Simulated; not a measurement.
Entries from a set of simulations; values are calculated unless marked as measured.

```
! title: (NaCl)2(LiBr)1 [001] superlattice, started as rocksalt type: relaxing the cell for a phonon run
! method: DFT PBEsol, scalar-relativistic, plane waves, PAW
! program: unnamed code
! settings of one run: cutoff 420 eV, 8×8×8 k-mesh, fixed occupations
! cost: 3 runs, 20 s in all on 4 threads of Arm Neoverse V2, shared host (the runs of this entry)
! notes: The structure was built from a prototype and need not be the compound’s stable phase. The starting cell was built on a prototype and not taken from a measurement, so the phase need not exist.
! space group after relaxation (within 0.01 Å): I4/mmm
! lattice constant a: 3.915 Å
! lattice constant b: 3.915 Å
! lattice constant c: 16.707 Å
! volume per atom: 21.3 Å³
! gap on the k-mesh: 4.69 eV
CELL_PARAMETERS angstrom
2.76826 2.76826 0.00000
-2.76826 2.76826 0.00000
2.76826 0.00000 8.35347
ATOMIC_POSITIONS crystal
Br 0.16667 0.83333 0.66667
Cl 0.50451 0.49549 0.99098
Cl 0.82882 0.17118 0.34236
Li 0.66667 0.33333 0.66667
Na 0.99621 0.00379 0.00757
Na 0.33712 0.66288 0.32576
```

[Logs are printed without paths, hosts, clocks, repeated set-up lines and the standing remarks that a program may print on its own settings, such as how far it seeks lower states.]

[Hosts, paths, dates, database ids (printed as entryN), source tags and the programs' standing remarks are cut or masked in the printed files.]
